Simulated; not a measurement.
# Simulated STM of 1T-SrClBr, 2 layers, AA, part 2 of 2

What would an STM show on 1T-SrClBr, 2 layers, AA at several biases?

Plane-wave DFT, r2SCAN-D4, built-in PAW (the session's first sound run).

So far. Step 2 (Relaxing the slab): The lattice constant a goes from 4.133 to 4.478 Å.

## (3) Band densities for the images

This step: plane-wave DFT, r2SCAN-D4, built-in PAW; Tersoff-Hamann images.

In the Tersoff-Hamann model the current follows the density of the states between the Fermi level and the bias, at the tip's place. That density is a faint tail, so the mesh is dense, empty bands are added and converged tightly, and narrow windows give the spectrum.

The cell differs from the one that the last finished run ended in (c 51.590 → 25.981 Å).

The input, input.yaml:

```yaml
crystal:
  lattice:
    - [4.4777555314, 0.0, 0.0]
    - [-2.2388777657, 3.8778500421, 0.0]
    - [0.0, 0.0, 25.9813976532]
  atoms:
    - { symbol: Br, position: [0.6666666667, 0.3333333333, 0.3271571496] }
    - { symbol: Sr, position: [0.0, 0.0, 0.389125127] }
    - { symbol: Cl, position: [0.3333333333, 0.6666666667, 0.4412598951] }
    - { symbol: Br, position: [0.6666666667, 0.3333333333, 0.558616605] }
    - { symbol: Sr, position: [0.0, 0.0, 0.6206258499] }
    - { symbol: Cl, position: [0.3333333333, 0.6666666667, 0.6728428504] }
kpoints:
  mp_grid: { grid: [18, 18, 1] }
hamiltonian:
  xc: r2scan
  dispersion: d4
scf:
  occupations: { method: fermi_dirac, width: 0.05 }
  convergence: { dr2_threshold: 1.0e-09 }
  n_extra_bands: 13
efield:
  axis: 3
  dipole_correction: true
  ramp_position: 0.97
  ramp_width: 0.06
output:
  band_densities:
    - { e_range: [-1.2, 0] }
    - { e_range: [-2.0, 0] }
    - { e_range: [-2.8, 0] }
    - { e_range: [0, 1.2] }
    - { e_range: [0, 2.0] }
    - { e_range: [0, 2.8] }
    - { e_range: [-3.0, -2.8] }
    - { e_range: [-2.8, -2.6] }
    - { e_range: [-2.6, -2.4] }
    - { e_range: [-2.4, -2.2] }
    - { e_range: [-2.2, -2.0] }
    - { e_range: [-2.0, -1.8] }
    - { e_range: [-1.8, -1.6] }
    - { e_range: [-1.6, -1.4] }
    - { e_range: [-1.4, -1.2] }
    - { e_range: [-1.2, -1.0] }
    - { e_range: [-1.0, -0.8] }
    - { e_range: [-0.8, -0.6] }
    - { e_range: [-0.6, -0.4] }
    - { e_range: [-0.4, -0.2] }
    - { e_range: [-0.2, 0.0] }
    - { e_range: [0.0, 0.2] }
    - { e_range: [0.2, 0.4] }
    - { e_range: [0.4, 0.6] }
    - { e_range: [0.6, 0.8] }
    - { e_range: [0.8, 1.0] }
    - { e_range: [1.0, 1.2] }
    - { e_range: [1.2, 1.4] }
    - { e_range: [1.4, 1.6] }
    - { e_range: [1.6, 1.8] }
    - { e_range: [1.8, 2.0] }
    - { e_range: [2.0, 2.2] }
    - { e_range: [2.2, 2.4] }
    - { e_range: [2.4, 2.6] }
    - { e_range: [2.6, 2.8] }
    - { e_range: [2.8, 3.0] }
  band_residual_tolerance: 0.0001
  dos: { projected: true, e_range: [-5, 4] }
  write_potential: true
  write_density: true
  volumetric_format: npy
```

Run with:

```bash
$ dft run input.yaml --threads 4 --pin off --max-ram 6144MiB --backend cpu --events-out ev --progress --plain --runs-dir out
```

Numbers of over 12 decimals in the logs are rounded to 6 here.

What it wrote:

```text
[...]
Crystal: 6 atoms, lattice volume = 451.143 Å³
Basis set: ecut = 500 eV, 11477 PW (Γ), exchange–correlation on 144×144×768 points (64 copies of the dense FFT grid, shifted against one another)
Bands: 37, of which v1, the nominal top of the filled ones, is band 24 counted from 1 (23 counted from 0)
Symmetry: 6 space group operations
[...]
k-points: 37 of 324 (time reversal used)
[...]
SCF iter   1: F=—  HF=-14878.625724 eV  |F-HF|=—  |Δ(HF+E_count)|=         —  Δρ=2.25e-3  dr2=4.38e-2  dr2_τ=2.05e-2  ethr=1.77e-3  p=0.030 e·Å  D=1.22e-2 V/Å  ΔV_dip=-0.32 eV  dr2_dipole=5.60e-3  V_vac-E_F(+/−)=4.79/5.10 eV  ⟨swp⟩=13.9  Hψ=11172  notcnv=0  defer=39
efield: sawtooth ramp at fractional position 0.9700 (set: `efield.ramp_position`, or a place that a band, a saddle search or an elastic batch's reference lends), width 0.0600; the density the first Hamiltonian is built on has a dipole p = 0.030 e·Å; the dipole correction subtracts the counter field D = 1.22e-2 V/Å, which shifts the + side's vacuum level by -0.32 eV against the − side's; the planar-averaged density in the ramp window peaks in size at 8.0e-6 e/Å³
[...]
SCF iter   2: F=—  HF=-14878.713055 eV  |F-HF|=—  |Δ(HF+E_count)|=   8.73e-2  Δρ=1.15e-3  dr2=3.90e-3  dr2_τ=7.20e-4  ethr=9.13e-5  p=0.088 e·Å  D=3.51e-2 V/Å  ΔV_dip=-0.91 eV  dr2_dipole=6.53e-5  V_vac-E_F(+/−)=4.46/5.37 eV  ⟨swp⟩=3.1  Hψ=2896  notcnv=0  defer=245
[...]
SCF iter  11: F=-14878.714066 eV  HF=-14878.714066 eV  |F-HF|=1.64e-11  |Δ(HF+E_count)|=  4.00e-11  Δρ=1.05e-8  dr2=9.78e-13  dr2_τ=6.24e-14  ethr=1.00e-12  p=0.087 e·Å  D=3.50e-2 V/Å  ΔV_dip=-0.91 eV  dr2_dipole=1.63e-16  V_vac-E_F(+/−)=4.44/5.34 eV  ⟨swp⟩=7.5  Hψ=4164  notcnv=0
SCF 1 converged in 11 iterations: F = -14878.714066 eV  dr2 = 9.78e-13
[...]
SCF converged after 11 iterations
an eigenvalue changed by more than its tolerance at an iteration that met the thresholds in force, so the SCF went on 2 times, its first undamped step at iteration 10: the last check found none over its tolerance
Free energy (F): -14878.714066 eV
[...]
Internal energy: -14878.714066 eV  (E = F + TS)
E sigma→0 (E₀):  -14878.714066 eV
Fermi energy:    -0.645187 eV
Dipole field:    D = 0.034956 V/Å  (p = 0.087152 e·Å, saw-weighted, corrected)
Work function:   Φ+ = 4.4367 eV   Φ− = 5.3449 eV
Levels:          The Fermi level and band energies are counted from a zero that moves with the ramp; work functions are not
[...]
--- Band table (eV; the first three rows and the last of 37) ---
  k-point 0: bands = [... 20 lower, -4.0099, -3.5772, -3.5409, -3.5409, 2.0513, 2.7885, 3.0774, 3.0774, ... 9 higher]
  k-point 1: bands = [... 20 lower, -4.0188, -3.6195, -3.5500, -3.5288, 2.1222, 2.8428, 3.0151, 3.1151, ... 9 higher]
  k-point 2: bands = [... 20 lower, -4.0374, -3.7149, -3.5757, -3.5164, 2.3122, 2.8950, 2.9840, 3.2253, ... 9 higher]
  k-point 36: bands = [... 20 lower, -4.1629, -4.0356, -3.9399, -3.7526, 3.1264, 3.2017, 3.6511, 3.7111, ... 9 higher]
--- Band densities, each state counted as filled ---
  window                                       electrons  max residual (eV)  cut levels
  e_range: [-1.2, 0]                            0.000000                  -           0
  e_range: [-2, 0]                              0.000000                  -           0
  e_range: [-2.8, 0]                            0.000000                  -           0
  e_range: [0, 1.2]                             0.000000                  -           0
  e_range: [0, 2]                               0.000000                  -           0
  e_range: [0, 2.8]                             0.043210             1.2e-5           0
  e_range: [-3, -2.8]                           1.500000             5.7e-7           0
  e_range: [-2.8, -2.6]                         0.000000                  -           0
  e_range: [-2.6, -2.4]                         0.000000                  -           0
  e_range: [-2.4, -2.2]                         0.000000                  -           0
  e_range: [-2.2, -2]                           0.000000                  -           0
  e_range: [-2, -1.8]                           0.000000                  -           0
  e_range: [-1.8, -1.6]                         0.000000                  -           0
  e_range: [-1.6, -1.4]                         0.000000                  -           0
  e_range: [-1.4, -1.2]                         0.000000                  -           0
  e_range: [-1.2, -1]                           0.000000                  -           0
  e_range: [-1, -0.8]                           0.000000                  -           0
  e_range: [-0.8, -0.6]                         0.000000                  -           0
  e_range: [-0.6, -0.4]                         0.000000                  -           0
  e_range: [-0.4, -0.2]                         0.000000                  -           0
  e_range: [-0.2, 0]                            0.000000                  -           0
  e_range: [0, 0.2]                             0.000000                  -           0
  e_range: [0.2, 0.4]                           0.000000                  -           0
  e_range: [0.4, 0.6]                           0.000000                  -           0
  e_range: [0.6, 0.8]                           0.000000                  -           0
  e_range: [0.8, 1]                             0.000000                  -           0
  e_range: [1, 1.2]                             0.000000                  -           0
  e_range: [1.2, 1.4]                           0.000000                  -           0
  e_range: [1.4, 1.6]                           0.000000                  -           0
  e_range: [1.6, 1.8]                           0.000000                  -           0
  e_range: [1.8, 2]                             0.000000                  -           0
  e_range: [2, 2.2]                             0.000000                  -           0
  e_range: [2.2, 2.4]                           0.000000                  -           0
  e_range: [2.4, 2.6]                           0.000000                  -           0
  e_range: [2.6, 2.8]                           0.043210             1.2e-5           0
  e_range: [2.8, 3]                             0.425926             1.2e-5           0
```

It took 62 s on 4 threads of Arm Neoverse V1, shared host; peak memory 1.9 GiB.

Numbers from this step:

```yaml
gap_on_the_k_mesh: 5.564 eV
dipole_along_the_normal: 0.08715 e·Å
decay_constant_at_plus_2p8_v: 0.6475 Å⁻¹
step_between_the_vacuum_levels: -0.9082 eV
ionisation_energy_upper_face: 7.304 eV
electron_affinity_upper_face: 1.740 eV
ionisation_energy_lower_face: 8.212 eV
```

Tip height over the top atom over a1 and a2. Constant current at the density 1.026e-05 e/Å^3, sample bias +2.8 V.

Ten even steps from '0' (3.961 Å) to '9' (4.028 Å):
```
998765433334567899
987654322234567899
876542211224567899
765421101124567888
654210000124567887
543210001234567776
532100001235567765
432110112345666665
432211223455666655
433222334556666655
544444455566666655
555555556666666665
666666666666666666
777777776666666777
888888776666667788
999988766555667889
999987655555567899
999876554445567899
```
Columns: a1 from 0 to 0.944; rows upwards: a2 from 0 to 0.944.

The density is 0 e/Å³ all over the map of a1 and a2.

Local density of states 4 A over the top atom against energy, zero at the Fermi level of the run, which the smearing sets inside the gap; values in e/(Å³ eV):

```tsv
energy (eV)	mean over the cell	over Cl (atom 6)	over Sr (atom 5)
-2.90	8.5e-8	1.6e-7	5.3e-8
-2.70	0	0	0
-2.50	0	0	0
-2.30	0	0	0
-2.10	0	0	0
-1.90	0	0	0
-1.70	0	0	0
-1.50	0	0	0
-1.30	0	0	0
-1.10	0	0	0
-0.90	0	0	0
-0.70	0	0	0
-0.50	0	0	0
-0.30	0	0	0
-0.10	0	0	0
0.10	0	0	0
0.30	0	0	0
0.50	0	0	0
0.70	0	0	0
0.90	0	0	0
1.10	0	0	0
1.30	0	0	0
1.50	0	0	0
1.70	0	0	0
1.90	0	0	0
2.10	0	0	0
2.30	0	0	0
2.50	0	0	0
2.70	5.1e-5	4.9e-5	5.3e-5
2.90	1.0e-4	9.7e-5	1.2e-4
```

States from -2.8 to 0 eV. The planar mean of the window's density stays at 0 e/Å³ for height over the top atom from 1.5 to 6.75 Å.

Projected DOS per atom over height of the atomic layer and energy from the Fermi level. Layers: Br Sr Cl Br Sr Cl from below.

Values in states/eV, 22 rows by 6 columns, each cell a mean:
```
0.1 0.3 0.0 0.1 0.3 0.0
0.0 0.1 0.0 0.0 0.2 0.0
0.0 0.1 0.0 0.0 0.3 0.0
0.0 0.0 0.0 0.0 0.0 0.0
0.0 0.0 0.0 0.0 0.0 0.0
0.0 0.0 0.0 0.0 0.0 0.0
0.0 0.0 0.0 0.0 0.0 0.0
0.0 0.0 0.0 0.0 0.0 0.0
0.0 0.0 0.0 0.0 0.0 0.0
0.0 0.0 0.0 0.0 0.0 0.0
0.0 0.0 0.0 0.0 0.0 0.0
0.0 0.0 0.0 0.0 0.0 0.0
0.0 0.0 0.0 0.0 0.0 0.0
0.0 0.0 0.0 0.0 0.0 0.0
0.0 0.0 0.0 0.0 0.0 0.0
0.0 0.0 0.0 0.0 0.0 0.0
2.1 0.0 0.6 0.1 0.0 0.0
8.1 0.1 1.5 1.6 0.0 0.3
2.1 0.1 1.1 8.4 0.1 1.1
0.7 0.1 4.7 1.2 0.0 0.9
0.9 0.3 5.4 1.4 0.1 5.9
0.1 0.1 0.9 1.3 0.3 5.3
```
Columns: height of the atomic layer (Å) from 8.5 to 17.5 (not evenly spaced); rows upwards: energy from the Fermi level (eV) from -4.97 to 3.92.

Band density in the ca plane at fractional y = 0.000, with atoms of Sr within 0.2 Å of it.

Ten steps, logarithmic in the rise over the least value, from '0' (0.00 × 1e-3 Å⁻³) to '9' (1.25 × 1e-3 Å⁻³), each cell a mean:
```
00000000000000112334554266356777778899858976
00000000000000112234443144256667777889856856
00000000000000112233343211355666677778764447
00000000000000112222222223445555666666665566
00000000000000111222112233443444555555556666
00000000000000111221111233333334555444456666
00000000000000111221112233433344555544556666
00000000000000111222222333444445566666666666
00000000000000112233333222355556666777764457
00000000000000112234443122256666777888855646
00000000000000112334554256256777778899857966
00000000000000112344554267356777778899958976
```
Columns run along c (16.0 Å, from fractional 0.05 to 0.67 of the cell), rows up along a (4.5 Å). Atoms in or near the plane, at fractional coordinates: Sr at (0.39, 0.00), Sr at (0.62, 0.00).

Band density in the ca plane at fractional y = 0.000, with atoms of Sr within 0.2 Å of it.

Ten even steps from '0' (0.00 × 1e-2 Å⁻³) to '9' (1.93 × 1e-2 Å⁻³), each cell a mean:
```
00000000000000000014211000000000000000000000
00000000000000000000110000000000000000000000
00000000000001112210000000000000000000000000
00000000000012344442000000000000000000000000
00000000000014677763100111100000000000000000
00000000000025899974100112100000000000000000
00000000000024789973100111100000000000000000
00000000000013456652000011000000000000000000
00000000000001223321000000000000000000000000
00000000000000011100000000000000000000000000
00000000000000000002121000000000000000000000
00000000000000000026111000000000000000000000
```
Columns run along c (16.0 Å, from fractional 0.11 to 0.72 of the cell), rows up along a (4.5 Å). Atoms in or near the plane, at fractional coordinates: Sr at (0.39, 0.00), Sr at (0.62, 0.00).

Band density in the ca plane at fractional y = 0.000, with atoms of Sr within 0.2 Å of it.

Ten steps, logarithmic in the rise over the least value, from '0' (0.00 × 1e-3 Å⁻³) to '9' (1.25 × 1e-3 Å⁻³), each cell a mean:
```
00000000000000112334554266356777778899858976
00000000000000112234443144256667777889856856
00000000000000112233343211355666677778764447
00000000000000112222222223445555666666665566
00000000000000111222112233443444555555556666
00000000000000111221111233333334555444456666
00000000000000111221112233433344555544556666
00000000000000111222222333444445566666666666
00000000000000112233333222355556666777764457
00000000000000112234443122256666777888855646
00000000000000112334554256256777778899857966
00000000000000112344554267356777778899958976
```
Columns run along c (16.0 Å, from fractional 0.05 to 0.67 of the cell), rows up along a (4.5 Å). Atoms in or near the plane, at fractional coordinates: Sr at (0.39, 0.00), Sr at (0.62, 0.00).

Over the biases and setpoints the corrugation runs from 0.067 to 0.067 Å.

## (4) Varying the input

A run with a changed input: it repeats the earlier run that gave the images with kpoints.mp_grid.grid from [18, 18, 1] to [4, 4, 1]; its output block differs too.

input.yaml, the sections that differ from step 3:

```yaml
kpoints:
  mp_grid: { grid: [4, 4, 1] }
output:
  band_densities: [{ e_range: [-2.0, 0] }, { e_range: [0, 2.0] }]
  write_potential: true
  write_density: true
  volumetric_format: npy
# crystal, hamiltonian, scf, efield: as in step 3
```

What it wrote:

```text
[...]
Crystal: 6 atoms, lattice volume = 451.143 Å³
Basis set: ecut = 500 eV, 11477 PW (Γ), exchange–correlation on 144×144×768 points (64 copies of the dense FFT grid, shifted against one another)
Bands: 37, of which v1, the nominal top of the filled ones, is band 24 counted from 1 (23 counted from 0)
Symmetry: 6 space group operations
[...]
k-points: 4 of 16 (time reversal used)
[...]
SCF iter   1: F=—  HF=-14878.624013 eV  |F-HF|=—  |Δ(HF+E_count)|=         —  Δρ=2.31e-3  dr2=4.86e-2  dr2_τ=2.07e-2  ethr=1.77e-3  p=0.030 e·Å  D=1.22e-2 V/Å  ΔV_dip=-0.32 eV  dr2_dipole=5.67e-3  V_vac-E_F(+/−)=4.84/5.16 eV  ⟨swp⟩=15.0  Hψ=1243  notcnv=0  defer=2
[...]
SCF iter  10: F=-14878.712960 eV  HF=-14878.712960 eV  |F-HF|=1.46e-11  |Δ(HF+E_count)|=  3.20e-10  Δρ=5.10e-8  dr2=2.57e-11  dr2_τ=3.44e-12  ethr=1.00e-12  p=0.087 e·Å  D=3.50e-2 V/Å  ΔV_dip=-0.91 eV  dr2_dipole=1.29e-12  V_vac-E_F(+/−)=4.48/5.39 eV  ⟨swp⟩=2.8  Hψ=415  notcnv=0
SCF 1 converged in 10 iterations: F = -14878.712960 eV  dr2 = 2.57e-11
[...]
SCF converged after 10 iterations
[...]
Free energy (F): -14878.712960 eV
[...]
Internal energy: -14878.712960 eV  (E = F + TS)
E sigma→0 (E₀):  -14878.712960 eV
Fermi energy:    -0.691540 eV
Dipole field:    D = 0.034973 V/Å  (p = 0.087194 e·Å, saw-weighted, corrected)
Work function:   Φ+ = 4.4828 eV   Φ− = 5.3914 eV
[...]
--- Band table (eV) ---
  k-point 0: bands = [... 20 lower, -4.0095, -3.5766, -3.5403, -3.5403, 2.0515, 2.7888, 3.0773, 3.0773, ... 9 higher]
  k-point 1: bands = [... 20 lower, -4.0726, -3.9086, -3.6809, -3.5369, 2.4626, 2.9599, 3.2640, 3.6133, ... 9 higher]
  k-point 2: bands = [... 20 lower, -4.2348, -3.9677, -3.8001, -3.6942, 2.1893, 2.7139, 3.8153, 4.1238, ... 9 higher]
  k-point 3: bands = [... 20 lower, -4.1091, -4.0262, -3.9096, -3.6697, 2.9255, 3.0426, 3.4288, 3.6286, ... 9 higher]
--- Band densities, each state counted as filled ---
  window                                       electrons  max residual (eV)  cut levels
  e_range: [-2, 0]                              0.000000                  -           0
  e_range: [0, 2]                               0.000000                  -           0
```

Run time: 9.3 s. Hardware: 4 threads; peak memory 1.4 GiB; 32 s of CPU time.

```tsv
quantity	this run	earlier run	difference
ionisation energy, upper face (eV)	7.328	7.304	0.024
electron affinity, upper face (eV)	1.740	1.740	-4.3e-4
dipole along the normal (e·Å)	0.08719	0.08715	4.2e-5
gap on the k-mesh (eV)	5.588	5.564	0.025
```

What moves beyond 0.01 in its unit (for the dipole 0.5 % and 5e-5 e·Å): gap on the k-mesh (+0.0247 eV) and ionisation energy, upper face (+0.0243 eV).

The change shows in the results, which are not taken further.

## (5) The same run with other settings: efield.amplitude = 0.02

Another changed input: it repeats the earlier run that gave the images with efield.amplitude to 0.02; its output block differs too.

Edit input.yaml of step 4 so:

```diff
@@ -13,3 +13,3 @@
 kpoints:
-  mp_grid: { grid: [4, 4, 1] }
+  mp_grid: { grid: [18, 18, 1] }
 hamiltonian:
@@ -26,2 +26,3 @@
   ramp_width: 0.06
+  amplitude: 0.02
 output:
```

What it wrote:

```text
[...]
Crystal: 6 atoms, lattice volume = 451.143 Å³
Basis set: ecut = 500 eV, 11477 PW (Γ), exchange–correlation on 144×144×768 points (64 copies of the dense FFT grid, shifted against one another)
Bands: 37, of which v1, the nominal top of the filled ones, is band 24 counted from 1 (23 counted from 0)
Symmetry: 6 space group operations
[...]
k-points: 37 of 324 (time reversal used)
[...]
SCF iter   1: F=—  HF=-14878.629699 eV  |F-HF|=—  |Δ(HF+E_count)|=         —  Δρ=2.29e-3  dr2=4.97e-2  dr2_τ=2.07e-2  ethr=1.77e-3  p=0.030 e·Å  D=1.22e-2 V/Å  ΔV_dip=-0.32 eV  dr2_dipole=8.60e-3  V_vac-E_F(+/−)=5.03/4.87 eV  ⟨swp⟩=14.2  Hψ=11118  notcnv=0  defer=27
[...]
SCF iter  11: F=-14878.715948 eV  HF=-14878.715948 eV  |F-HF|=5.64e-11  |Δ(HF+E_count)|=  9.09e-11  Δρ=5.11e-8  dr2=5.67e-11  dr2_τ=9.11e-13  ethr=1.00e-12  p=0.101 e·Å  D=4.06e-2 V/Å  ΔV_dip=-1.05 eV  dr2_dipole=2.07e-13  V_vac-E_F(+/−)=4.60/5.18 eV  ⟨swp⟩=3.8  Hψ=3821  notcnv=0
SCF 1 converged in 11 iterations: F = -14878.715948 eV  dr2 = 5.67e-11
[...]
SCF converged after 11 iterations
[...]
Free energy (F): -14878.715948 eV
[...]
Internal energy: -14878.715948 eV  (E = F + TS)
E sigma→0 (E₀):  -14878.715948 eV
Fermi energy:    -0.649726 eV
Dipole field:    D = 0.040555 V/Å  (p = 0.101111 e·Å, saw-weighted, corrected)
Work function:   not extracted (applied field tilts the vacuum); planar V_es + V_field profile in the machine report
[...]
--- Band table (eV; the first three rows and the last of 37) ---
  k-point 0: bands = [... 20 lower, -3.9935, -3.5982, -3.5724, -3.5724, 2.0685, 2.7792, 3.1006, 3.1006, ... 9 higher]
  k-point 1: bands = [... 20 lower, -4.0024, -3.6473, -3.5815, -3.5541, 2.1398, 2.8343, 3.0385, 3.1383, ... 9 higher]
  k-point 2: bands = [... 20 lower, -4.0238, -3.7457, -3.6073, -3.5403, 2.3310, 2.9132, 2.9829, 3.2485, ... 9 higher]
  k-point 36: bands = [... 20 lower, -4.1517, -4.0578, -3.9695, -3.7857, 3.1420, 3.2246, 3.6728, 3.6909, ... 9 higher]
--- Band densities, each state counted as filled ---
  window                                       electrons  max residual (eV)  cut levels
  e_range: [-2, 0]                              0.000000                  -           0
  e_range: [0, 2]                               0.000000                  -           0
```

It took 58 s on 4 threads; peak memory 2 GiB.

This step gave:

```
gap on the k-mesh       : 5.605 eV
dipole along the normal : 0.1011 e·Å
```

```tsv
quantity	this run	earlier run	difference
dipole along the normal (e·Å)	0.1011	0.08715	0.014
gap on the k-mesh (eV)	5.605	5.564	0.042
```

The applied field differs between the two, so the dipoles differ in any case.

Besides the dipole, what moves beyond 0.01 in its unit (for the dipole 0.5 % and 5e-5 e·Å): gap on the k-mesh (+0.0416 eV).

## (6) Summary of results

```
ionisation energy, upper face                                      : 7.30 eV
empty states, sample bias +2.8 V, setpoint the mean density at 4 Å : corrugation 0.067 Å, highest over Sr
```

What this shows: The bright spots lie over Sr in the empty states, with corrugations from 0.067 to 0.067 Å. No filled-state image with contrast was obtained: the windows on that side hold too little density or give a flat map. Between 3 and 5 Å the density falls as exp(−2κz) with κ from 0.65 to 0.65 Å⁻¹, so the current drops by a factor of 3.7 to 3.7 per ångström. Biases count from the Fermi level of the run, which lies in the gap, so windows that don't reach a band edge give no image. The Tersoff-Hamann model takes an s-wave tip and leaves out forces between tip and sample. Images nearer than 3 Å are at the edge of what it can describe. Spin-orbit coupling is left out.

[Logs are printed without paths, hosts, clocks, repeated set-up lines and the standing remarks that a program may print on its own settings, such as how far it seeks lower states.]

[Hosts, paths, dates, database ids (printed as entryN), source tags and the programs' standing remarks are cut or masked in the printed files.]
